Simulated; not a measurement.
## Simulated STM of Pb(332)

What would an STM show on Pb(332) at several biases?

Program: an electronic-structure code. Level of theory: plane-wave DFT, PBE, built-in PAW, in the first sound run; inputs show where later runs differ. Results are calculated unless marked as measured.

**1. The structure**

The cell holds 18 atoms: 18 Pb. Cell: a = 3.500 Å, b = 16.417 Å, c = 25.970 Å, α = 90.0°, β = 90.0°, γ = 90.0°. Vacuum lies along c.

**2. Relaxing the slab**

The structure is relaxed first, because levels and dipoles at a surface follow the positions of the outer atoms.

input.yaml

```yaml
crystal:
  lattice:
    - [3.50017857, 0.0, 0.0]
    - [0.0, 16.41729271, 0.0]
    - [0.0, 0.0, 25.9704201407]
  atoms:
    - { symbol: Pb, position: [0.5, 0.54545455, 0.3272954367] }
    - { symbol: Pb, position: [0.0, 0.72727273, 0.3476136206] }
    - { symbol: Pb, position: [0.5, 0.90909091, 0.3679318045] }
    - { symbol: Pb, position: [0.0, 0.09090909, 0.3882499884] }
    - { symbol: Pb, position: [0.5, 0.27272727, 0.4085681723] }
    - { symbol: Pb, position: [0.0, 0.45454545, 0.4288863563] }
    - { symbol: Pb, position: [0.5, 0.63636364, 0.4492045402] }
    - { symbol: Pb, position: [0.0, 0.81818182, 0.4695227241] }
    - { symbol: Pb, position: [0.5, 0.0, 0.489840908] }
    - { symbol: Pb, position: [0.0, 0.18181818, 0.510159092] }
    - { symbol: Pb, position: [0.5, 0.36363636, 0.5304772759] }
    - { symbol: Pb, position: [0.0, 0.54545455, 0.5507954598] }
    - { symbol: Pb, position: [0.5, 0.72727273, 0.5711136437] }
    - { symbol: Pb, position: [0.0, 0.90909091, 0.5914318277] }
    - { symbol: Pb, position: [0.5, 0.09090909, 0.6117500116] }
    - { symbol: Pb, position: [0.0, 0.27272727, 0.6320681955] }
    - { symbol: Pb, position: [0.5, 0.45454545, 0.6523863794] }
    - { symbol: Pb, position: [0.0, 0.63636364, 0.6727045633] }
kpoints:
  mp_grid: { grid: [8, 2, 1] }
hamiltonian:
  xc: pbe
scf:
  occupations: { method: fermi_dirac, width: 0.1 }
  convergence: { dr2_threshold: 1.0e-08 }
efield:
  axis: 3
  dipole_correction: true
  ramp_position: 0.97
  ramp_width: 0.06
relax:
  f_tol: 0.015
  max_steps: 90
  constraints: [{ sites: [0, 1, 2, 3, 4, 5] }]
output:
  write_potential: true
  write_density: true
  volumetric_format: npy
```

On the command line:

```console
$ dft run input.yaml --threads 8 --pin off --max-ram 12288MiB --backend cpu --events-out ev --progress --plain --runs-dir out
```

Numbers of over 12 decimals in the logs are rounded to 6 here.

The program printed:

```text
Engine: dft, aarch64-unknown-linux-gnu
Pseudopotentials: kind: paw
Pseudopotential: Pb, paw, valence charge 14, recommended cutoff 420 eV (normal), Pb.paw
Functional definition: PBE
  parameter kappa = 0.804
  parameter beta = 0.066725
  exchange = pbe_x(kappa = kappa, mu = beta*pi^2/3)
  correlation = pbe_c(beta = beta)
Crystal: 18 atoms, lattice volume = 1492.350 Å³
Basis set: ecut = 420 eV, 29147 PW (Γ), exchange–correlation on 48×240×360 points (8 copies of the dense FFT grid, shifted against one another)
Bands: 152, of which v1, the nominal top of the filled ones, is band 126 counted from 1 (125 counted from 0)
Symmetry: 2 space group operations
k-points: 10 of 16
Non-local potential: Pb, projectors of the file, l = 0: 2, l = 1: 2, l = 2: 2, l = 3: 2
PAW form: soft (Blöchl's): semilocal exchange-correlation on the pseudo side does not see the compensation charge
PAW one-centre angular grid: Pb, 590 points (default); XC on 64 Gauss nodes
Initial density: superposition of atomic densities (neutral atoms: chi_scale 0, normalization atom), corrected by the library's trained network
Initial wavefunctions: pseudopotential atomic-orbital guess
Functional: x = pbe(κ = 0.804, μ = 0.219515), c = pbe(β = 0.066725)
SCF iter   1: F=—  HF=-214313.274827 eV  |F-HF|=—  |Δ(HF+E_count)|=         —  Δρ=1.03e-3  dr2=5.89e-2  ethr=1.77e-3  p=-0.000 e·Å  D=-4.11e-11 V/Å  ΔV_dip=0.00 eV  dr2_dipole=9.42e-11  V_vac-E_F(+/−)=3.69/3.69 eV  ⟨swp⟩=7.8  Hψ=6201  notcnv=0  defer=1
efield: sawtooth ramp at fractional position 0.9700 (set: `efield.ramp_position`, or a place that a band, a saddle search or an elastic batch's reference lends), width 0.0600; the density the first Hamiltonian is built on has a dipole p = -0.000 e·Å; the dipole correction subtracts the counter field D = -4.11e-11 V/Å, which shifts the + side's vacuum level by +0.00 eV against the − side's; the planar-averaged density in the ramp window peaks in size at 7.5e-6 e/Å³
preconditioner: auto → LDOS  [metal: Δε(μ)=0.027 eV  Ē_g=15.628 eV  σ=0.100 eV  W_gap=0.07  n_scr=200 (ndim 8)  ℏωp=15.3 eV  f_vac=0.575  D(μ)=10.13/eV (n_scr^D=40)  β→1.0]
SCF iter   2: F=—  HF=-214313.277279 eV  |F-HF|=—  |Δ(HF+E_count)|=   2.45e-3  Δρ=4.26e-4  dr2=3.76e-3  ethr=2.34e-5  p=-0.000 e·Å  D=-7.16e-7 V/Å  ΔV_dip=0.00 eV  dr2_dipole=7.89e-9  V_vac-E_F(+/−)=3.76/3.76 eV  ⟨swp⟩=2.3  Hψ=3297  notcnv=0  defer=27
SCF iter   3: F=—  HF=-214313.277970 eV  |F-HF|=—  |Δ(HF+E_count)|=   6.91e-4  Δρ=2.85e-4  dr2=2.08e-3  ethr=1.49e-6  p=-0.000 e·Å  D=-2.24e-6 V/Å  ΔV_dip=0.00 eV  dr2_dipole=3.89e-9  V_vac-E_F(+/−)=3.78/3.78 eV  ⟨swp⟩=2.0  Hψ=2829  notcnv=0  defer=27
SCF iter   4: F=—  HF=-214313.277463 eV  |F-HF|=—  |Δ(HF+E_count)|=   5.07e-4  Δρ=4.33e-5  dr2=4.88e-5  ethr=8.25e-7  p=-0.000 e·Å  D=-4.47e-7 V/Å  ΔV_dip=0.00 eV  dr2_dipole=1.66e-11  V_vac-E_F(+/−)=3.78/3.78 eV  ⟨swp⟩=2.0  Hψ=2754  notcnv=0  defer=27
SCF iter   5: F=—  HF=-214313.277413 eV  |F-HF|=—  |Δ(HF+E_count)|=   5.02e-5  Δρ=1.77e-5  dr2=6.94e-6  ethr=1.93e-8  p=-0.000 e·Å  D=-2.25e-7 V/Å  ΔV_dip=0.00 eV  dr2_dipole=9.56e-12  V_vac-E_F(+/−)=3.78/3.78 eV  ⟨swp⟩=2.0  Hψ=2787  notcnv=0  defer=27
SCF iter   6: F=—  HF=-214313.277393 eV  |F-HF|=—  |Δ(HF+E_count)|=   2.01e-5  Δρ=4.50e-6  dr2=5.27e-7  ethr=2.75e-9  p=0.000 e·Å  D=5.85e-8 V/Å  ΔV_dip=-0.00 eV  dr2_dipole=1.39e-12  V_vac-E_F(+/−)=3.79/3.79 eV  ⟨swp⟩=2.0  Hψ=2802  notcnv=0  defer=27
SCF iter   7: F=—  HF=-214313.277393 eV  |F-HF|=—  |Δ(HF+E_count)|=   2.57e-7  Δρ=1.38e-6  dr2=5.03e-8  ethr=2.09e-10  p=-0.000 e·Å  D=-1.30e-8 V/Å  ΔV_dip=0.00 eV  dr2_dipole=8.87e-14  V_vac-E_F(+/−)=3.79/3.79 eV  ⟨swp⟩=2.1  Hψ=2776  notcnv=0  defer=27
SCF iter   8: F=-214313.277393 eV  HF=-214313.277393 eV  |F-HF|=1.16e-8  |Δ(HF+E_count)|=   4.61e-8  Δρ=4.91e-7  dr2=5.34e-9  ethr=3.97e-12  p=0.000 e·Å  D=1.43e-8 V/Å  ΔV_dip=-0.00 eV  dr2_dipole=3.16e-15  V_vac-E_F(+/−)=3.79/3.79 eV  ⟨swp⟩=10.5  Hψ=10392  notcnv=0
SCF 1 converged in 8 iterations: F = -214313.277393 eV  dr2 = 5.34e-9
  greatest PAW one-centre occupation: 0.979 electrons in one spin orbital (limit 2), on the Pb atom at site 0 (counted from 0), in its partial waves of l = 2
relax step   1: F+E_penalty+E_count = -214313.27739323 eV  Δ(F+E_penalty+E_count) = +0.000e0 eV  max|allowed force component| = 2.922e-1 eV/Å  Δτ_max = 0.0000 Å  (8 SCF iters, accepted)
Initial density: handed on by an earlier stage of this run
Initial wavefunctions: those handed on with the density
iter 1 solved again at ethr=1.49e-5 eV; its pass at ethr=3.10e-3 eV (dr2=3.75e-2 eV) is discarded
SCF iter   1: F=—  HF=-214313.363932 eV  |F-HF|=—  |Δ(HF+E_count)|=         —  Δρ=7.51e-4  dr2=3.84e-2  ethr=1.49e-5  p=0.000 e·Å  D=2.50e-8 V/Å  ΔV_dip=-0.00 eV  dr2_dipole=3.53e-3  V_vac-E_F(+/−)=3.79/3.79 eV  ⟨swp⟩=2.0  Hψ=5434  notcnv=0  defer=34
efield: sawtooth ramp at fractional position 0.9700 (set: `efield.ramp_position`, or a place that a band, a saddle search or an elastic batch's reference lends), width 0.0600; the density the first Hamiltonian is built on has a dipole p = 0.000 e·Å; the dipole correction subtracts the counter field D = 2.50e-8 V/Å, which shifts the + side's vacuum level by -0.00 eV against the − side's; the planar-averaged density in the ramp window peaks in size at 1.6e-7 e/Å³
preconditioner: auto → LDOS  [metal: Δε(μ)=0.011 eV  Ē_g=15.633 eV  σ=0.100 eV  W_gap=0.03  n_scr=200 (ndim 8)  ℏωp=15.3 eV  f_vac=0.574  D(μ)=9.61/eV (n_scr^D=40)  β→1.0]
SCF iter   2: F=—  HF=-214313.360470 eV  |F-HF|=—  |Δ(HF+E_count)|=   3.46e-3  Δρ=3.32e-4  dr2=2.79e-3  ethr=1.49e-5  p=-0.007 e·Å  D=-8.09e-4 V/Å  ΔV_dip=0.02 eV  dr2_dipole=3.44e-6  V_vac-E_F(+/−)=3.82/3.80 eV  ⟨swp⟩=3.0  Hψ=2899  notcnv=0  defer=34
SCF iter   3: F=—  HF=-214313.360189 eV  |F-HF|=—  |Δ(HF+E_count)|=   2.81e-4  Δρ=1.78e-4  dr2=6.36e-4  ethr=1.11e-6  p=-0.004 e·Å  D=-4.63e-4 V/Å  ΔV_dip=0.01 eV  dr2_dipole=1.20e-6  V_vac-E_F(+/−)=3.81/3.80 eV  ⟨swp⟩=2.0  Hψ=2789  notcnv=0  defer=34
SCF iter   4: F=—  HF=-214313.360007 eV  |F-HF|=—  |Δ(HF+E_count)|=   1.82e-4  Δρ=2.89e-5  dr2=1.81e-5  ethr=2.52e-7  p=-0.004 e·Å  D=-4.36e-4 V/Å  ΔV_dip=0.01 eV  dr2_dipole=1.95e-8  V_vac-E_F(+/−)=3.81/3.80 eV  ⟨swp⟩=2.0  Hψ=2746  notcnv=0  defer=34
SCF iter   5: F=—  HF=-214313.359943 eV  |F-HF|=—  |Δ(HF+E_count)|=   6.37e-5  Δρ=1.12e-5  dr2=2.91e-6  ethr=7.20e-9  p=-0.003 e·Å  D=-3.94e-4 V/Å  ΔV_dip=0.01 eV  dr2_dipole=5.91e-8  V_vac-E_F(+/−)=3.81/3.80 eV  ⟨swp⟩=2.0  Hψ=2814  notcnv=0  defer=34
[...]
SCF 3 converged in 7 iterations: F = -214313.382476 eV  dr2 = 8.37e-9
relax step   3: F+E_penalty+E_count = -214313.38247552 eV  Δ(F+E_penalty+E_count) = -2.253e-2 eV  max|allowed force component| = 2.838e-2 eV/Å  Δτ_max = 0.1354 Å  (7 SCF iters, accepted)
[...]
relax step   4: F+E_penalty+E_count = -214313.38488439 eV  Δ(F+E_penalty+E_count) = -2.409e-3 eV  max|allowed force component| = 1.817e-2 eV/Å  Δτ_max = 0.0589 Å  (7 SCF iters, accepted)
[...]
relax step   5: F+E_penalty+E_count = -214313.38452476 eV  Δ(F+E_penalty+E_count) = +3.596e-4 eV  max|allowed force component| = 2.719e-2 eV/Å  Δτ_max = 0.0481 Å  (7 SCF iters, rejected (line search))
SCF iter   1: F=—  HF=-214313.385410 eV  |F-HF|=—  |Δ(HF+E_count)|=         —  Δρ=1.29e-4  dr2=5.16e-4  ethr=1.58e-6  p=-0.004 e·Å  D=-4.75e-4 V/Å  ΔV_dip=0.01 eV  dr2_dipole=4.15e-6  V_vac-E_F(+/−)=3.82/3.81 eV  ⟨swp⟩=4.4  Hψ=3974  notcnv=0  defer=37
efield: sawtooth ramp at fractional position 0.9700 (set: `efield.ramp_position`, or a place that a band, a saddle search or an elastic batch's reference lends), width 0.0600; the density the first Hamiltonian is built on has a dipole p = -0.004 e·Å; the dipole correction subtracts the counter field D = -4.75e-4 V/Å, which shifts the + side's vacuum level by +0.01 eV against the − side's; the planar-averaged density in the ramp window peaks in size at 2.9e-7 e/Å³
preconditioner: auto → LDOS  [metal: Δε(μ)=0.009 eV  Ē_g=15.632 eV  σ=0.100 eV  W_gap=0.02  n_scr=200 (ndim 8)  ℏωp=15.3 eV  f_vac=0.572  D(μ)=9.03/eV (n_scr^D=36)  β→1.0]
SCF iter   2: F=—  HF=-214313.385364 eV  |F-HF|=—  |Δ(HF+E_count)|=   4.62e-5  Δρ=5.37e-5  dr2=1.18e-4  ethr=2.05e-7  p=-0.004 e·Å  D=-4.27e-4 V/Å  ΔV_dip=0.01 eV  dr2_dipole=1.22e-5  V_vac-E_F(+/−)=3.82/3.81 eV  ⟨swp⟩=2.6  Hψ=2911  notcnv=0  defer=37
SCF iter   3: F=—  HF=-214313.385368 eV  |F-HF|=—  |Δ(HF+E_count)|=   4.25e-6  Δρ=2.60e-5  dr2=1.71e-5  ethr=4.69e-8  p=-0.004 e·Å  D=-4.30e-4 V/Å  ΔV_dip=0.01 eV  dr2_dipole=1.10e-8  V_vac-E_F(+/−)=3.82/3.81 eV  ⟨swp⟩=2.0  Hψ=2751  notcnv=0  defer=37
SCF iter   4: F=—  HF=-214313.385293 eV  |F-HF|=—  |Δ(HF+E_count)|=   7.57e-5  Δρ=4.16e-6  dr2=5.82e-7  ethr=6.78e-9  p=-0.004 e·Å  D=-4.33e-4 V/Å  ΔV_dip=0.01 eV  dr2_dipole=4.97e-8  V_vac-E_F(+/−)=3.82/3.81 eV  ⟨swp⟩=2.0  Hψ=2787  notcnv=0  defer=37
SCF iter   5: F=—  HF=-214313.385293 eV  |F-HF|=—  |Δ(HF+E_count)|=   1.53e-7  Δρ=1.62e-6  dr2=8.60e-8  ethr=2.31e-10  p=-0.004 e·Å  D=-4.26e-4 V/Å  ΔV_dip=0.01 eV  dr2_dipole=1.80e-10  V_vac-E_F(+/−)=3.82/3.81 eV  ⟨swp⟩=2.2  Hψ=2731  notcnv=0  defer=37
SCF iter   6: F=—  HF=-214313.385293 eV  |F-HF|=—  |Δ(HF+E_count)|=   2.94e-8  Δρ=6.23e-7  dr2=1.08e-8  ethr=3.41e-11  p=-0.004 e·Å  D=-4.26e-4 V/Å  ΔV_dip=0.01 eV  dr2_dipole=1.02e-9  V_vac-E_F(+/−)=3.82/3.81 eV  ⟨swp⟩=2.0  Hψ=2754  notcnv=0  defer=37
SCF iter   7: F=-214313.385293 eV  HF=-214313.385293 eV  |F-HF|=9.90e-10  |Δ(HF+E_count)|=   7.28e-9  Δρ=1.50e-7  dr2=4.96e-10  ethr=3.97e-12  p=-0.004 e·Å  D=-4.26e-4 V/Å  ΔV_dip=0.01 eV  dr2_dipole=4.01e-14  V_vac-E_F(+/−)=3.82/3.81 eV  ⟨swp⟩=9.4  Hψ=9857  notcnv=0
SCF 6 converged in 7 iterations: F = -214313.385293 eV  dr2 = 4.96e-10
relax step   6: F+E_penalty+E_count = -214313.38529284 eV  Δ(F+E_penalty+E_count) = -4.084e-4 eV  max|allowed force component| = 4.347e-3 eV/Å  Δτ_max = 0.0233 Å  (7 SCF iters, accepted)
NSCF: frozen V_eff on 10 k-points
the band table was solved once a step of the walk had ended and its energy, with any forces and stress, was formed, with the checks that follow a solve (6699 applications of the Hamiltonian). They found nothing against the state; the energy, forces and stress were not computed again (output.eigenvalues in the input reference)
SCF converged after 7 iterations
Free energy (F): -214313.385293 eV
Harris-Foulkes:  -214313.385293 eV  (|F-HF|=9.90e-10)
Internal energy: -214313.077190 eV  (E = F + TS)
E sigma→0 (E₀):  -214313.231242 eV
Entropy (-TS):   -0.308103 eV (-17.117 meV/atom)
Fermi energy:    1.588352 eV
Dipole field:    D = -0.000426 V/Å  (p = -0.003512 e·Å, saw-weighted, corrected)
Work function:   Φ+ = 3.8190 eV   Φ− = 3.8079 eV
Levels:          The Fermi level and band energies are counted from a zero that moves with the ramp; work functions are not
--- Per-component energies (eV) ---
  E_band       = -3002.976065
  E_kinetic    = 5188.980430
  E_local      = -190705.846144  (includes V_loc(G=0)·N_el)
  E_nonlocal   = 6291.111538
  E_hartree    = 92310.358460
  E_xc         = -3966.207042
  E_vxc        = -2373.973026  (∫ρ·V_xc dr)
  E_paw        = -187299.147013  (= ΣΔE_a)
  E_vpaw       = -6023.972274  (= ΣTr[D̂ρ^β])
  E_aug_tail   = 0.000863  (compensation charges beyond the density's cutoff)
  E_efield     = 0.000001  (sawtooth field / dipole correction)
  E_vefield    = 0.004709  (∫n·V_field dr)
  E_ewald      = 63867.671718
  E_smearing   = -0.308103  (= −TS)
  E_closure    = -0.000000  (closes the sum)
  Σ components = -214313.385293   (vs F -214313.385293, Δ=0.00e0)
--- Forces (eV/Å), atoms counted from 1 ---
  atom   1  Pb     0.00000000     0.09749725     0.22556562
  atom   2  Pb     0.00000000    -0.11100979    -0.12469744
  atom   3  Pb     0.00000000    -0.02096451     0.03816037
  atom   4  Pb     0.00000000     0.10842579     0.00995204
  atom   5  Pb     0.00000000    -0.10817145     0.01015677
  atom   6  Pb     0.00000000     0.02659886    -0.16091563
  atom   7  Pb     0.00000000     0.00095217     0.00101321
  atom   8  Pb     0.00000000     0.00127572    -0.00017438
  atom   9  Pb     0.00000000     0.00024221     0.00100682
  atom  10  Pb     0.00000000    -0.00111463     0.00240862
  atom  11  Pb     0.00000000    -0.00021551     0.00254905
  atom  12  Pb     0.00000000     0.00012421    -0.00224060
  atom  13  Pb     0.00000000     0.00434709    -0.00190248
  atom  14  Pb     0.00000000     0.00073258    -0.00148799
  atom  15  Pb     0.00000000     0.00042824    -0.00031216
  atom  16  Pb     0.00000000     0.00132159    -0.00209772
  atom  17  Pb     0.00000000    -0.00141829    -0.00074646
  atom  18  Pb     0.00000000     0.00094709     0.00376366
  max |Σ_I F_I| component: 1.39e-6 eV/Å
--- Band table (eV; the first three rows and the last of 10) ---
  k-point 0: bands = [... 122 lower, 1.7296, 1.9853, 2.2387, 2.3534, 2.4504, 2.6510, 2.9469, 3.0690, ... 22 higher]
  k-point 1: bands = [... 122 lower, 1.2892, 1.9159, 2.6809, 2.7966, 2.8487, 2.9643, 3.3579, 3.6900, ... 22 higher]
  k-point 2: bands = [... 122 lower, 1.6744, 1.8783, 2.1511, 2.2847, 2.4539, 2.7419, 2.8908, 2.9514, ... 22 higher]
  k-point 9: bands = [... 122 lower, 0.0058, 0.0149, 0.0372, 0.0459, 1.0958, 1.1328, 2.2102, 2.2430, ... 22 higher]
--- Relaxed structure (6 steps of the walk, 5 accepted, 0 SCFs on fresh bases) ---
  F+E_penalty+E_count = -214313.38529284 eV   max|allowed force component| = 4.347e-3 eV/Å
  atoms:
    - { symbol: Pb, position: [0.5, 0.545455, 0.3272954367] }
    - { symbol: Pb, position: [0.0, 0.727273, 0.3476136206] }
    - { symbol: Pb, position: [0.5, 0.90909091, 0.3679318045] }
    - { symbol: Pb, position: [0.0, 0.090909, 0.3882499884] }
    - { symbol: Pb, position: [0.5, 0.272727, 0.4085681723] }
    - { symbol: Pb, position: [0.0, 0.454545, 0.4288863563] }
    - { symbol: Pb, position: [0.5, 0.635046, 0.445842] }
    - { symbol: Pb, position: [0.0, 0.819082, 0.468187] }
    - { symbol: Pb, position: [0.5, 0.00408858, 0.489260] }
    - { symbol: Pb, position: [0.0, 0.191344, 0.511684] }
    - { symbol: Pb, position: [0.5, 0.375082, 0.536945] }
    - { symbol: Pb, position: [0.0, 0.558424, 0.557251] }
    - { symbol: Pb, position: [0.5, 0.739867, 0.578795] }
    - { symbol: Pb, position: [0.0, 0.925280, 0.592620] }
    - { symbol: Pb, position: [0.5, 0.102097, 0.613077] }
    - { symbol: Pb, position: [0.0, 0.285005, 0.634621] }
    - { symbol: Pb, position: [0.5, 0.467862, 0.659201] }
    - { symbol: Pb, position: [0.0, 0.643929, 0.674374] }
```

The job ended after 5.7 min (8 threads of Arm Neoverse N1, shared host; peak memory 7.5 GiB).

Relaxation path:

```tsv
step	energy less that of the first step (eV)	largest force component (eV/Å)
1	0.0000	0.2922
2	-0.0826	0.1034
3	-0.1051	0.0284
4	-0.1075	0.0182
5	-0.1071	0.0272
6	-0.1079	0.0043
```

Relaxation step 5 was tried and not accepted.

Forces are held to the 2 operations that the run works with; a distortion that breaks them can't arise in this run.

The atoms that moved most (Å):

```tsv
atom	dx	dy	dz	length
Pb13	0.000	0.207	0.199	0.287
Pb17	0.000	0.219	0.177	0.281
Pb12	0.000	0.213	0.168	0.271
Pb14	0.000	0.266	0.031	0.268
Pb11	0.000	0.188	0.168	0.252
Pb16	0.000	0.202	0.066	0.212
Pb15	0.000	0.184	0.034	0.187
Pb10	0.000	0.156	0.040	0.161
```

This step gave:

| Property | Result |
| --- | --- |
| energy at zero smearing | -214313.2312 eV |
| work function, upper face | 3.819 eV |
| dipole along the normal | -0.003512 e·Å |

The relaxation took 6 steps and lowered the energy by 0.11 eV; the largest force on the free atoms ends at 0.0043 eV/Å.

The work function of the upper face is 3.82 eV.

[end of part 1 of 3]

[Logs are printed without paths, hosts, clocks, repeated set-up lines and the standing remarks that a program may print on its own settings, such as how far it seeks lower states.]

[Hosts, paths, dates, database ids (printed as entryN), source tags and the programs' standing remarks are cut or masked in the printed files.]
